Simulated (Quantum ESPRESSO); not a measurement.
# The (110) face of zinc-blende SiC (30-atom slab): surface electronic structure

Wanted: the bands by layer, the work function or ionisation potential, and valence spectra of the (110) face of zinc-blende SiC (30-atom slab).

Calculated with Quantum ESPRESSO 7.5; DFT, PBEsol, plane waves, ultrasoft GBRV pseudopotentials, scalar-relativistic.

**1. The structure**

The cell holds 30 atoms: 15 C and 15 Si. Its edges and angles: a = 3.083 Å, b = 4.360 Å, c = 35.881 Å, α = 90.0°, β = 90.0°, γ = 90.0°. It derives from SiC. How the cell was made: stoichiometric; both faces alike; atomic planes: 15. Regions: L1, 2 atoms (1 Si and 1 C); L2, 2 atoms (1 Si and 1 C); L3, 2 atoms (1 Si and 1 C); mid, 2 atoms (1 Si and 1 C); rest, 22 atoms (11 Si and 11 C). Vacuum lies along c.

**2. Relaxing the atoms**

The cut or typed positions aren't at rest, and spectra shift with geometry, so the relaxation comes first. 10 atoms are held to stand for the bulk.

File relax.in:

```
&control
  calculation = 'relax'
  prefix = 'pes'
  outdir = './tmp'
  pseudo_dir = './pp'
  tprnfor = .true.
  nstep = 45
  forc_conv_thr = 0.00117
/
&system
  ibrav = 0
  nat = 30
  ntyp = 2
  ecutwfc = 40.0
  ecutrho = 200.0
  occupations = 'smearing'
  nbnd = 82
  smearing = 'fd'
  degauss = 0.00147
/
&electrons
  conv_thr = 1.8e-07
  mixing_beta = 0.3
  electron_maxstep = 120
  mixing_mode = 'local-TF'
/
&ions
/
ATOMIC_SPECIES
C 12.0110 c_pbesol_v1.2.uspp.F.UPF
Si 28.0850 si_pbesol_v1.uspp.F.UPF
CELL_PARAMETERS angstrom
 3.082985566 0.000000000 0.000000000
 0.000000000 4.360000000 0.000000000
 0.000000000 0.000000000 35.880898962
ATOMIC_POSITIONS crystal
C 0.500000000 0.250000000 0.804910128
Si 0.000000000 0.000000000 0.793762135
Si 0.500000000 0.500000000 0.757768255
C 0.000000000 0.750000000 0.757768255
Si 0.000000000 0.000000000 0.714806879
C 0.500000000 0.250000000 0.714806879
Si 0.500000000 0.500000000 0.671845503
C 0.000000000 0.750000000 0.671845503
Si 0.000000000 0.000000000 0.628884127
C 0.500000000 0.250000000 0.628884127
Si 0.500000000 0.500000000 0.585922752 0 0 0
C 0.000000000 0.750000000 0.585922752 0 0 0
Si 0.000000000 0.000000000 0.542961376 0 0 0
C 0.500000000 0.250000000 0.542961376 0 0 0
Si 0.500000000 0.500000000 0.500000000 0 0 0
C 0.000000000 0.750000000 0.500000000 0 0 0
Si 0.000000000 0.000000000 0.457038624 0 0 0
C 0.500000000 0.250000000 0.457038624 0 0 0
Si 0.500000000 0.500000000 0.414077248 0 0 0
C 0.000000000 0.750000000 0.414077248 0 0 0
Si 0.000000000 0.000000000 0.371115873
C 0.500000000 0.250000000 0.371115873
Si 0.500000000 0.500000000 0.328154497
C 0.000000000 0.750000000 0.328154497
Si 0.000000000 0.000000000 0.285193121
C 0.500000000 0.250000000 0.285193121
Si 0.500000000 0.500000000 0.242231745
C 0.000000000 0.750000000 0.242231745
Si 0.000000000 0.000000000 0.206237865
C 0.500000000 0.250000000 0.195089872
K_POINTS automatic
8 6 1 0 0 0
```

Command:

```
$ OMP_NUM_THREADS=1 mpirun -n 4 pw.x -nk 4 -in relax.in > relax.out
```

Log:

```text
Program PWSCF v.7.5 starts

     This program is part of the open-source Quantum ESPRESSO suite
     for quantum simulation of materials; please cite
         "P. Giannozzi et al., J. Phys.:Condens. Matter 21 395502 (2009);
         "P. Giannozzi et al., J. Phys.:Condens. Matter 29 465901 (2017);
         "P. Giannozzi et al., J. Chem. Phys. 152 154105 (2020);
          URL
     in publications or presentations arising from this work. More details at

     Parallel version (MPI & OpenMP), running on       4 processor cores
     Number of MPI processes:                 4
     Threads/MPI process:                     1

     MPI processes distributed on     1 nodes
     24828 MiB available memory on the printing compute node when the environment starts

     Current dimensions of program PWSCF are:
     Max number of different atomic species (ntypx) = 10
     Max number of k-points (npk) =  40000
     Max angular momentum in pseudopotentials (lmaxx) =  4
     Message from routine setup:
     using ibrav=0 with symmetry is DISCOURAGED, use correct ibrav instead

     K-points division:     npool     =       4
     Subspace diagonalization in iterative solution of the eigenvalue problem:
     a serial algorithm will be used

     G-vector sticks info
     --------------------
     sticks:   dense  smooth     PW     G-vecs:    dense   smooth      PW
     Sum         767     615    191               155419   111391   18801

     Using Slab Decomposition

     bravais-lattice index     =            0
     lattice parameter (alat)  =       5.8260  a.u.
     unit-cell volume          =    3254.7520 (a.u.)^3
     number of atoms/cell      =           30
     number of atomic types    =            2
     number of electrons       =       120.00
     number of Kohn-Sham states=           82
     kinetic-energy cutoff     =      40.0000  Ry
     charge density cutoff     =     200.0000  Ry
     scf convergence threshold =      1.8E-07
     mixing beta               =       0.3000
     number of iterations used =            8  local-TF  mixing
     energy convergence thresh.=      1.0E-04
     force convergence thresh. =      1.2E-03
     Exchange-correlation= SLA  PW   PSX  PSC
                           (   1   4  10   8   0   0   0)
     nstep                     =           45

     celldm(1)=   5.825998  celldm(2)=   0.000000  celldm(3)=   0.000000
     celldm(4)=   0.000000  celldm(5)=   0.000000  celldm(6)=   0.000000

     crystal axes: (cart. coord. in units of alat)
               a(1) = (   1.000000   0.000000   0.000000 )
               a(2) = (   0.000000   1.414214   0.000000 )
               a(3) = (   0.000000   0.000000  11.638361 )

     reciprocal axes: (cart. coord. in units 2 pi/alat)
               b(1) = (  1.000000  0.000000  0.000000 )
[...]
The total energy is F=E-TS. E is the sum of the following terms:
     one-electron contribution =   -5332.68426370 Ry
     hartree contribution      =    2718.67063439 Ry
     xc contribution           =    -120.17445063 Ry
     ewald contribution        =    2418.48207912 Ry

     convergence has been achieved in  17 iterations

[...]
Forces acting on atoms (cartesian axes, Ry/au):

[...]
atom   29 type  2   force =     0.00000000    0.00850668    0.02534615
     atom   30 type  1   force =     0.00000000   -0.00424927    0.02630560

     Total force =     0.079148     Total SCF correction =     0.000263
     Energy error            =      1.3E-02 Ry
     Gradient error          =      3.7E-02 Ry/Bohr

     number of scf cycles    =   3
     number of bfgs steps    =   2

     energy             old  =    -315.6929236303 Ry
     energy             new  =    -315.7060020874 Ry

     CASE: energy            _new < energy            _old

     new trust radius        =       0.0616027830 bohr
     new conv_thr            =       0.0000000570 Ry

ATOMIC_POSITIONS (crystal)
[...]
Si               0.5000000000        0.5000000000        0.4140772480    0   0   0
C                0.0000000000        0.7500000000        0.4140772480    0   0   0
[...]
Si               0.0000000000        0.0389732592        0.2048007118
C                0.5000000000        0.2370047751        0.1980289120

     XML data file
     NEW-OLD atomic charge density approx. for the potential

[...]
per-process dynamical memory:   308.0 Mb

     Self-consistent Calculation

[...]
c_bands:  1 eigenvalues not converged
     c_bands:  1 eigenvalues not converged
[...]
total energy              =    -315.71360639 Ry
     estimated scf accuracy    <       0.00000012 Ry

     iteration # 15     ecut=    40.00 Ry     beta= 0.30
     Davidson diagonalization with overlap
     ethr =  9.67E-11,  avg # of iterations =  2.0

     negative rho (up, down):  1.272E-03 0.000E+00

     total cpu time spent up to now is     1429.8 secs

     total energy              =    -315.71360639 Ry
     estimated scf accuracy    <       0.00000009 Ry

     iteration # 16     ecut=    40.00 Ry     beta= 0.30
     Davidson diagonalization with overlap
     ethr =  7.70E-11,  avg # of iterations =  2.0

     negative rho (up, down):  1.272E-03 0.000E+00

     total cpu time spent up to now is     1446.3 secs

     End of self-consistent calculation

[...]
k = 0.2500-0.3536 0.0000 ( 13930 PWs)   bands (ev):

[...]
k = 0.3750 0.1179 0.0000 ( 13959 PWs)   bands (ev):

[...]
k = 0.3750 0.2357 0.0000 ( 13915 PWs)   bands (ev):

[...]
k = 0.3750-0.3536 0.0000 ( 13886 PWs)   bands (ev):

[...]
9.7824   9.9576

          k =-0.5000 0.1179 0.0000 ( 13976 PWs)   bands (ev):

[...]
10.0214  10.2740

          k =-0.5000 0.2357 0.0000 ( 13912 PWs)   bands (ev):

    -8.0714  -8.0449  -7.9435  -7.8843  -7.7075  -7.6496  -7.4055  -7.3645
    -7.0766  -7.0248  -6.7379  -6.6372  -6.4321  -6.2216  -6.1482  -4.2393
    -4.1855  -4.1753  -4.0138  -4.0116  -3.7654  -3.7615
[key lines of the parts left out:]
the Fermi energy is     4.4615 ev
```

The job ended after 33 min (4 MPI ranks of Arm Neoverse V1, shared host).

The run was cut off at its time limit.

[end of part 1 of 5]

[Logs are printed without paths, hosts, clocks, repeated set-up lines and the standing remarks that a program may print on its own settings, such as how far it seeks lower states.]

[Hosts, paths, dates, database ids (printed as entryN), source tags and the programs' standing remarks are cut or masked in the printed files.]

[Maps of the electrostatic potential energy from the unnamed code leave out the sawtooth potential of an applied field or a dipole correction, so their vacuum need not be flat; work functions include it.]
